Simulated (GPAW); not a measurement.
# A 7-layer slab of Os(0001) in an electric field

How does a 7-layer slab of Os(0001) screen a perpendicular field?

Program: GPAW 26.7.0. Level of theory: GPAW, PAW setups; slab in vacuum, relaxation, in the first sound run; inputs show where later runs differ. Results are calculated unless marked as measured.

### 1. Set-up

The cell holds 7 atoms: 7 Os. Cell: a = 2.740 Å, b = 2.740 Å, c = 26.979 Å, α = 90.0°, β = 90.0°, γ = 60.0°. Vacuum lies along c.

Structure file:

```
Os
1.0
     2.74000    0.00000    0.00000
     1.37000    2.37291    0.00000
     0.00000    0.00000   26.97938
Os
7
Direct
  0.00000 0.00000 0.25946
  0.66667 0.66667 0.33964
  0.00000 0.00000 0.41982
  0.66667 0.66667 0.50000
  0.00000 0.00000 0.58018
  0.66667 0.66667 0.66036
  0.00000 0.00000 0.74054
```

### 2. Relaxing the atoms

Forces are removed first; all later runs use this geometry. The lowest 3 atoms are held at bulk positions and keep their forces.

Input file run.py:

```python
import json
import numpy as np
from ase import Atoms
from ase.constraints import FixAtoms
from ase.optimize import BFGS
from gpaw import GPAW, PW

slab = Atoms(
    ['Os', 'Os', 'Os', 'Os', 'Os', 'Os', 'Os'],
    positions=[
        [0.00000, 0.00000, 7.00000],
        [2.74000, 1.58194, 9.16323],
        [0.00000, 0.00000, 11.32646],
        [2.74000, 1.58194, 13.48969],
        [0.00000, 0.00000, 15.65292],
        [2.74000, 1.58194, 17.81615],
        [0.00000, 0.00000, 19.97938]],
    cell=[[2.74, 0.0, 0.0], [1.37, 2.37291, 0.0], [0.0, 0.0, 26.97938]],
    pbc=[True, True, False])

slab.calc = GPAW(mode=PW(400), xc='PBE', kpts={'size': (13, 13, 1), 'gamma': True},
                 occupations={'name': 'fermi-dirac', 'width': 0.1}, nbands='160%',
                 convergence={'density': 1e-05}, maxiter=200,
                 poissonsolver={'dipolelayer': 'xy'},
                 symmetry={'tolerance': 1e-3, 'extra_ids': [1, 1, 1, 0, 0, 0, 0]}, txt='slab.txt')
result = {}
slab.set_constraint(FixAtoms([0, 1, 2]))
path = []
opt = BFGS(slab, maxstep=0.2)
opt.attach(lambda: path.append((slab.get_potential_energy(), slab.positions.tolist(), slab.get_forces().tolist())))
result['relaxed'] = bool(opt.run(fmax=0.03, steps=40))
result['path'] = path
energy = slab.get_potential_energy()
fermi = slab.calc.get_fermi_level()
v = slab.calc.get_electrostatic_potential().mean((0, 1)) - fermi
n = slab.calc.get_pseudo_density().mean((0, 1))
L = slab.cell[2, 2]
z = np.arange(len(v)) * L / len(v)
low, high = slab.positions[:, 2].min(), slab.positions[:, 2].max()
below, above = np.interp([low - 4.8, high + 4.8], z, v)
slopes = [np.interp(x, z, np.gradient(v, z)) for x in (low - 4.8, high + 4.8)]
eps = np.array([[slab.calc.get_eigenvalues(k, s) for k in range(len(slab.calc.get_ibz_k_points()))]
                for s in range(slab.calc.get_number_of_spins())]) - fermi
top, bottom = eps[eps < 0].max(), eps[eps > 0].min()
dipole = slab.get_dipole_moment()[2]
print(f'energy {energy:.4f} eV, Fermi level {fermi:.4f} eV, dipole {dipole:.5f} e A')
print(f'potential 4.8 A off the faces, from the Fermi level: lower {below:.4f} eV, upper {above:.4f} eV')
print(f'slope of the potential there: lower {slopes[0]:.5f}, upper {slopes[1]:.5f} eV/A')
print(f'nearest levels on the mesh: {top:.4f} and {bottom:.4f} eV')
print('magnetic moment', round(slab.get_magnetic_moment(), 3))
result.update(energy=energy, fermi=fermi, dipole=dipole, below=below, above=above, slopes=slopes, edges=[top, bottom],
              z=z.tolist(), v=v.tolist(), n=n.tolist(), positions=slab.positions.tolist(),
              forces=slab.get_forces(apply_constraint=False).tolist(), moments=slab.get_magnetic_moments().tolist())
json.dump(result, open('result.json', 'w'))
```

Started as:

```console
> OMP_NUM_THREADS=1 OPENBLAS_NUM_THREADS=1 python run.py
```

Log:

```text
Step          Energy          fmax
BFGS:    0      -75.727085        0.804715
BFGS:    1      -75.743652        0.559734
BFGS:    2      -75.757957        0.185867
BFGS:    3      -75.758850        0.147137
BFGS:    4      -75.759764        0.068554
BFGS:    5      -75.760046        0.063322
BFGS:    6      -75.760170        0.047831
BFGS:    7      -75.760294        0.058492
BFGS:    8      -75.760442        0.060162
BFGS:    9      -75.760614        0.055053
BFGS:   10      -75.760836        0.064046
BFGS:   11      -75.760947        0.045121
BFGS:   12      -75.761020        0.011286
energy -75.6728 eV, Fermi level 6.5045 eV, dipole 0.00198 e A
potential 4.8 A off the faces, from the Fermi level: lower 5.3747 eV, upper 5.3223 eV
slope of the potential there: lower -0.00080, upper 0.00100 eV/A
nearest levels on the mesh: -0.0171 and 0.0271 eV
magnetic moment 0.0
```

The job ended after 36 min (1 thread of Arm Neoverse V2, shared host; peak memory 0.28 GiB).

Relaxation path:

| step | energy less that of the first step (eV) | largest force (eV/Å) |
| --- | --- | --- |
| 1 | 0.0000 | 0.8047 |
| 2 | -0.0164 | 0.5597 |
| 3 | -0.0303 | 0.1859 |
| 4 | -0.0314 | 0.1471 |
| 5 | -0.0327 | 0.0686 |
| 6 | -0.0331 | 0.0633 |
| 7 | -0.0333 | 0.0478 |
| 8 | -0.0334 | 0.0585 |
| 9 | -0.0335 | 0.0602 |
| 10 | -0.0336 | 0.0551 |
| 11 | -0.0337 | 0.0640 |
| 12 | -0.0338 | 0.0451 |
| 13 | -0.0338 | 0.0113 |

The atoms that moved most (Å):

| atom | dx | dy | dz | length |
| --- | --- | --- | --- | --- |
| Os6 | 0.000 | 0.000 | 0.051 | 0.051 |
| Os5 | 0.000 | 0.000 | 0.043 | 0.043 |
| Os4 | 0.000 | 0.000 | 0.021 | 0.021 |
| Os7 | 0.000 | 0.000 | -0.014 | 0.014 |

The relaxed structure:

```
Os
1.0
     2.74000    0.00000    0.00000
     1.37000    2.37291    0.00000
     0.00000    0.00000   26.97938
Os
7
Direct
  0.00000 0.00000 0.25946
  0.66667 0.66667 0.33964
  0.00000 0.00000 0.41982
  0.66667 0.66667 0.50077
  0.00000 0.00000 0.58178
  0.66667 0.66667 0.66227
  0.00000 0.00000 0.74001
```

Numbers from this step:

```yaml
dipole_along_the_normal: 0.001979 e·Å
levels_nearest_the_fermi_level_on_the_mesh: -0.01712, 0.02712 eV from the Fermi level
upper_work_function: 5.322 eV
lower_work_function: 5.375 eV
```

The electrostatic potential energy of an electron (without an applied field's), less the Fermi level, planar mean oscillates, so the rows of the table below give means over windows of 2.16 Å about each position, cut where the curve ends. Its maxima inside the range that stand out by 2 % of the span (Å: eV): 8.1: -2.71, 10.3: -2.93, 12.4: -2.68, 14.6: -2.69, 16.7: -2.97, 18.9: -3.60. Its minima: 7.0: -31.2, 9.2: -31.8, 11.3: -31.7, 13.5: -31.7, 15.6: -31.5, 17.9: -31.7, 20.0: -31.3.

Table of electrostatic potential energy of an electron (without an applied field's), less the Fermi level, planar mean by z; means over each step:

| z (Å) | electrostatic potential energy of an electron (without an applied field's), less the Fermi level, planar mean (eV) |
| --- | --- |
| 1.08 | 5.37 |
| 3.24 | 5.36 |
| 5.40 | 1.72 |
| 7.56 | -15.4 |
| 9.72 | -15.8 |
| 11.88 | -15.6 |
| 14.04 | -15.5 |
| 16.20 | -15.7 |
| 18.36 | -16.2 |
| 20.52 | -12.6 |
| 22.68 | 5.11 |
| 24.84 | 5.32 |

The pseudo valence density, planar mean oscillates, so the rows of the table below give means over windows of 2.16 Å about each position, cut where the curve ends. Its maxima inside the range that stand out by 2 % of the span (Å: e/Å³): 6.9: 1.98, 9.1: 1.97, 11.2: 1.96, 13.6: 1.98, 15.8: 2.02, 17.9: 2.04, 20.1: 1.96. Its minima: 8.2: 0.430, 10.1: 0.425, 12.5: 0.413, 14.7: 0.407, 16.8: 0.413, 19.0: 0.464.

The pseudo valence density, planar mean by z; means over each step:

z (Å), pseudo valence density, planar mean (e/Å³) and a bar:
```
     1.08       0.00 
     3.24       0.00 
     5.40       0.14 ####
     7.56       0.99 #############################
     9.72       1.00 #############################
    11.88       0.99 #############################
    14.04       0.99 #############################
    16.20       0.99 #############################
    18.36       1.02 ##############################
    20.52       0.85 #########################
    22.68       0.01 
    24.84       0.00
```

The relaxation lowered the energy of the cell by 0.0338 eV (energies extrapolated to zero smearing; the optimiser's log prints free energies). The largest force left on a free atom is 0.011 eV/Å.

### 3. The slab's potential

The work function is the vacuum plateau of the electrostatic potential less the Fermi level; a dipole layer lets the two faces have plateaus of their own.

This step: GPAW, PAW setups; slab in vacuum (GPAW 26.7.0).

run.py, as its differences from that of step 2:

```diff
@@ -3,4 +3,2 @@
 from ase import Atoms
-from ase.constraints import FixAtoms
-from ase.optimize import BFGS
 from gpaw import GPAW, PW
@@ -13,6 +11,6 @@
         [0.00000, 0.00000, 11.32646],
-        [2.74000, 1.58194, 13.48969],
-        [0.00000, 0.00000, 15.65292],
-        [2.74000, 1.58194, 17.81615],
-        [0.00000, 0.00000, 19.97938]],
+        [2.74000, 1.58194, 13.51042],
+        [-0.00000, 0.00000, 15.69614],
+        [2.74000, 1.58194, 17.86756],
+        [-0.00000, 0.00000, 19.96509]],
     cell=[[2.74, 0.0, 0.0], [1.37, 2.37291, 0.0], [0.0, 0.0, 26.97938]],
@@ -24,10 +22,4 @@
                  poissonsolver={'dipolelayer': 'xy'},
-                 symmetry={'tolerance': 1e-3, 'extra_ids': [1, 1, 1, 0, 0, 0, 0]}, txt='slab.txt')
+                 symmetry={'tolerance': 1e-3}, txt='slab.txt')
 result = {}
-slab.set_constraint(FixAtoms([0, 1, 2]))
-path = []
-opt = BFGS(slab, maxstep=0.2)
-opt.attach(lambda: path.append((slab.get_potential_energy(), slab.positions.tolist(), slab.get_forces().tolist())))
-result['relaxed'] = bool(opt.run(fmax=0.03, steps=40))
-result['path'] = path
 energy = slab.get_potential_energy()
```

Log:

```text
energy -75.6728 eV, Fermi level 6.5044 eV, dipole 0.00188 e A
potential 4.8 A off the faces, from the Fermi level: lower 5.3746 eV, upper 5.3226 eV
slope of the potential there: lower -0.00079, upper 0.00099 eV/A
nearest levels on the mesh: -0.0172 and 0.0271 eV
magnetic moment 0.0
```

Wall time 4.6 min (1 thread); peak memory 0.27 GiB.

This step gave:

| Quantity | Value |
| --- | --- |
| dipole along the normal | 0.001883 e·Å |
| levels nearest the Fermi level on the mesh | -0.01724, 0.02712 eV from the Fermi level |
| upper work function | 5.323 eV |

The electrostatic potential energy of an electron (without an applied field's), less the Fermi level, planar mean oscillates, so the rows of the table below give means over windows of 2.16 Å about each position, cut where the curve ends. Its maxima inside the range that stand out by 2 % of the span (Å: eV): 8.1: -2.71, 10.3: -2.93, 12.4: -2.68, 14.6: -2.69, 16.7: -2.97, 18.9: -3.60. Its minima: 7.0: -31.2, 9.2: -31.8, 11.3: -31.7, 13.5: -31.7, 15.6: -31.5, 17.9: -31.7, 20.0: -31.3.

Electrostatic potential energy of an electron (without an applied field's), less the Fermi level, planar mean against z; means over each step:

(Unchanged from step 2.)

The pseudo valence density, planar mean oscillates, so the rows of the table below give means over windows of 2.16 Å about each position, cut where the curve ends. Its maxima inside the range that stand out by 2 % of the span (Å: e/Å³): 6.9: 1.98, 9.1: 1.97, 11.2: 1.96, 13.6: 1.98, 15.8: 2.02, 17.9: 2.04, 20.1: 1.96. Its minima: 8.2: 0.430, 10.1: 0.425, 12.5: 0.413, 14.7: 0.407, 16.8: 0.413, 19.0: 0.464.

Pseudo valence density, planar mean against z; means over each step:

z (Å), pseudo valence density, planar mean (e/Å³) and a bar:
```
     1.08       0.00 
     3.24       0.00 
     5.40       0.14 ####
     7.56       0.99 #############################
     9.72       1.00 #############################
    11.88       0.99 #############################
    14.04       0.99 #############################
    16.20       0.99 #############################
    18.36       1.02 ##############################
    20.52       0.85 #########################
    22.68       0.01 
    24.84       0.00
```

Force by atom:

| atom | x (eV/Å) | y (eV/Å) | z (eV/Å) | size |
| --- | --- | --- | --- | --- |
| Os1 | 0.000 | 0.000 | 0.791 | 0.791 |
| Os2 | 0.000 | 0.000 | -0.749 | 0.749 |
| Os3 | 0.000 | 0.000 | -0.033 | 0.033 |
| Os4 | 0.000 | 0.000 | -0.009 | 0.009 |
| Os5 | 0.000 | 0.000 | 0.011 | 0.011 |
| Os6 | 0.000 | 0.000 | 0.002 | 0.002 |
| Os7 | 0.000 | 0.000 | -0.010 | 0.010 |

The potential is flat to 9.9e-4 eV/Å where it is read, so the vacuum is wide enough.

### 4. Field on

A uniform field along the normal polarises the slab; the atoms stay fixed, so this is the electronic response alone.

run.py, as its differences from that of step 3:

```diff
@@ -4,2 +4,3 @@
 from gpaw import GPAW, PW
+from gpaw.external import ConstantElectricField
 
@@ -22,2 +23,3 @@
                  poissonsolver={'dipolelayer': 'xy'},
+                 external=ConstantElectricField(-0.2, [0, 0, 1]),
                  symmetry={'tolerance': 1e-3}, txt='slab.txt')
```

Log:

```text
energy -75.6843 eV, Fermi level 6.5029 eV, dipole -0.11687 e A
potential 4.8 A off the faces, from the Fermi level: lower 3.7267 eV, upper 6.9785 eV
slope of the potential there: lower -0.00058, upper 0.00133 eV/A
nearest levels on the mesh: -0.0139 and 0.0272 eV
magnetic moment 0.0
```

Elapsed: 19 min, on 1 thread; peak memory 0.63 GiB.

This step gave:

```yaml
dipole_along_the_normal: -0.1169 e·Å
levels_nearest_the_fermi_level_on_the_mesh: -0.01392, 0.02720 eV from the Fermi level
potential_below_the_slab_the_applied_field_s_own_ramp_left_out: 3.727 eV from the Fermi level
potential_above_the_slab_the_applied_field_s_own_ramp_left_out: 6.978 eV from the Fermi level
```

The electrostatic potential energy of an electron (without an applied field's), less the Fermi level, planar mean oscillates, so the rows of the table below give means over windows of 2.16 Å about each position, cut where the curve ends. Its maxima inside the range that stand out by 2 % of the span (Å: eV): 8.1: -3.79, 10.3: -3.58, 12.4: -2.89, 14.6: -2.48, 16.8: -2.31, 18.9: -2.52, 26.5: 6.98. Its minima: 7.0: -32.5, 9.2: -32.7, 11.3: -32.2, 13.5: -31.7, 15.6: -31.1, 17.9: -30.8, 20.0: -30.0.

The electrostatic potential energy of an electron (without an applied field's), less the Fermi level, planar mean by z; means over each step:

| z (Å) | electrostatic potential energy of an electron (without an applied field's), less the Fermi level, planar mean (eV) |
| --- | --- |
| 1.08 | 3.87 |
| 3.24 | 3.72 |
| 5.40 | 0.157 |
| 7.56 | -16.5 |
| 9.72 | -16.5 |
| 11.88 | -15.9 |
| 14.04 | -15.4 |
| 16.20 | -15.1 |
| 18.36 | -15.3 |
| 20.52 | -11.2 |
| 22.68 | 6.75 |
| 24.84 | 6.98 |

Force by atom:

| atom | x (eV/Å) | y (eV/Å) | z (eV/Å) | size |
| --- | --- | --- | --- | --- |
| Os1 | 0.000 | 0.000 | 0.796 | 0.796 |
| Os2 | 0.000 | 0.000 | -0.756 | 0.756 |
| Os3 | 0.000 | 0.000 | -0.030 | 0.030 |
| Os4 | 0.000 | 0.000 | -0.012 | 0.012 |
| Os5 | 0.000 | 0.000 | 0.014 | 0.014 |
| Os6 | 0.000 | 0.000 | -0.005 | 0.005 |
| Os7 | 0.000 | 0.000 | -0.003 | 0.003 |

The dipole is now -0.117 e Å, against 0.0019 in the run without a field.

### 5. In a field

run.py, as its differences from that of step 4:

```diff
@@ -23,3 +23,3 @@
                  poissonsolver={'dipolelayer': 'xy'},
-                 external=ConstantElectricField(-0.2, [0, 0, 1]),
+                 external=ConstantElectricField(-0.1, [0, 0, 1]),
                  symmetry={'tolerance': 1e-3}, txt='slab.txt')
```

Log:

```text
energy -75.6755 eV, Fermi level 6.5040 eV, dipole -0.05753 e A
potential 4.8 A off the faces, from the Fermi level: lower 4.5493 eV, upper 6.1498 eV
slope of the potential there: lower -0.00065, upper 0.00114 eV/A
nearest levels on the mesh: -0.0157 and 0.0272 eV
magnetic moment 0.0
```

Elapsed: 19 min, on 1 thread; peak memory 0.63 GiB.

Numbers from this step:

```yaml
dipole_along_the_normal: -0.05753 e·Å
levels_nearest_the_fermi_level_on_the_mesh: -0.01568, 0.02717 eV from the Fermi level
potential_below_the_slab_the_applied_field_s_own_ramp_left_out: 4.549 eV from the Fermi level
potential_above_the_slab_the_applied_field_s_own_ramp_left_out: 6.150 eV from the Fermi level
```

The electrostatic potential energy of an electron (without an applied field's), less the Fermi level, planar mean oscillates, so the rows of the table below give means over windows of 2.16 Å about each position, cut where the curve ends. Its maxima inside the range that stand out by 2 % of the span (Å: eV): 8.1: -3.26, 10.3: -3.26, 12.4: -2.79, 14.6: -2.59, 16.7: -2.65, 18.9: -3.06. Its minima: 7.0: -31.8, 9.2: -32.3, 11.3: -32.0, 13.5: -31.7, 15.6: -31.3, 17.9: -31.3, 20.0: -30.6.

Table of electrostatic potential energy of an electron (without an applied field's), less the Fermi level, planar mean by z; means over each step:

| z (Å) | electrostatic potential energy of an electron (without an applied field's), less the Fermi level, planar mean (eV) |
| --- | --- |
| 1.08 | 4.62 |
| 3.24 | 4.54 |
| 5.40 | 0.938 |
| 7.56 | -16.0 |
| 9.72 | -16.2 |
| 11.88 | -15.7 |
| 14.04 | -15.5 |
| 16.20 | -15.4 |
| 18.36 | -15.8 |
| 20.52 | -11.9 |
| 22.68 | 5.93 |
| 24.84 | 6.15 |

Force by atom:

| atom | x (eV/Å) | y (eV/Å) | z (eV/Å) | size |
| --- | --- | --- | --- | --- |
| Os1 | 0.000 | 0.000 | 0.794 | 0.794 |
| Os2 | 0.000 | 0.000 | -0.752 | 0.752 |
| Os3 | 0.000 | 0.000 | -0.032 | 0.032 |
| Os4 | 0.000 | 0.000 | -0.011 | 0.011 |
| Os5 | 0.000 | 0.000 | 0.013 | 0.013 |
| Os6 | 0.000 | 0.000 | -0.002 | 0.002 |
| Os7 | 0.000 | 0.000 | -0.006 | 0.006 |

The dipole is now -0.0575 e Å, against 0.0019 in the run without a field.

### 6. Field on

run.py, as its differences from that of step 5:

```diff
@@ -23,3 +23,3 @@
                  poissonsolver={'dipolelayer': 'xy'},
-                 external=ConstantElectricField(-0.1, [0, 0, 1]),
+                 external=ConstantElectricField(-0.05, [0, 0, 1]),
                  symmetry={'tolerance': 1e-3}, txt='slab.txt')
```

Log:

```text
energy -75.6734 eV, Fermi level 6.5043 eV, dipole -0.02781 e A
potential 4.8 A off the faces, from the Fermi level: lower 4.9621 eV, upper 5.7356 eV
slope of the potential there: lower -0.00073, upper 0.00106 eV/A
nearest levels on the mesh: -0.0162 and 0.0271 eV
magnetic moment 0.0
```

Elapsed: 17 min, on 1 thread; peak memory 0.64 GiB.

### 7. Field on

run.py, as its differences from that of step 6:

```diff
@@ -23,3 +23,3 @@
                  poissonsolver={'dipolelayer': 'xy'},
-                 external=ConstantElectricField(-0.05, [0, 0, 1]),
+                 external=ConstantElectricField(0.05, [0, 0, 1]),
                  symmetry={'tolerance': 1e-3}, txt='slab.txt')
```

Log:

```text
energy -75.6736 eV, Fermi level 6.5044 eV, dipole 0.03152 e A
potential 4.8 A off the faces, from the Fermi level: lower 5.7874 eV, upper 4.9099 eV
slope of the potential there: lower -0.00086, upper 0.00092 eV/A
nearest levels on the mesh: -0.0182 and 0.0271 eV
magnetic moment 0.0
```

Run time: 17 min. Hardware: 1 thread; peak memory 0.64 GiB.

The electrostatic potential energy of an electron (without an applied field's), less the Fermi level, planar mean oscillates, so the rows of the table below give means over windows of 2.16 Å about each position, cut where the curve ends. Its maxima inside the range that stand out by 2 % of the span (Å: eV): 8.1: -2.45, 10.3: -2.77, 12.4: -2.62, 14.6: -2.75, 16.7: -3.13, 18.9: -3.87. Its minima: 7.0: -30.9, 9.2: -31.6, 11.3: -31.6, 13.5: -31.7, 15.6: -31.6, 17.9: -31.9, 20.0: -31.6.

Table of electrostatic potential energy of an electron (without an applied field's), less the Fermi level, planar mean by z; means over each step:

| z (Å) | electrostatic potential energy of an electron (without an applied field's), less the Fermi level, planar mean (eV) |
| --- | --- |
| 1.08 | 5.75 |
| 3.24 | 5.77 |
| 5.40 | 2.11 |
| 7.56 | -15.1 |
| 9.72 | -15.6 |
| 11.88 | -15.5 |
| 14.04 | -15.6 |
| 16.20 | -15.8 |
| 18.36 | -16.5 |
| 20.52 | -13.0 |
| 22.68 | 4.70 |
| 24.84 | 4.91 |

(Continued in part 2 of 2.)

[Logs are printed without paths, hosts, clocks, repeated set-up lines and the standing remarks that a program may print on its own settings, such as how far it seeks lower states.]

[Hosts, paths, dates, database ids (printed as entryN), source tags and the programs' standing remarks are cut or masked in the printed files.]
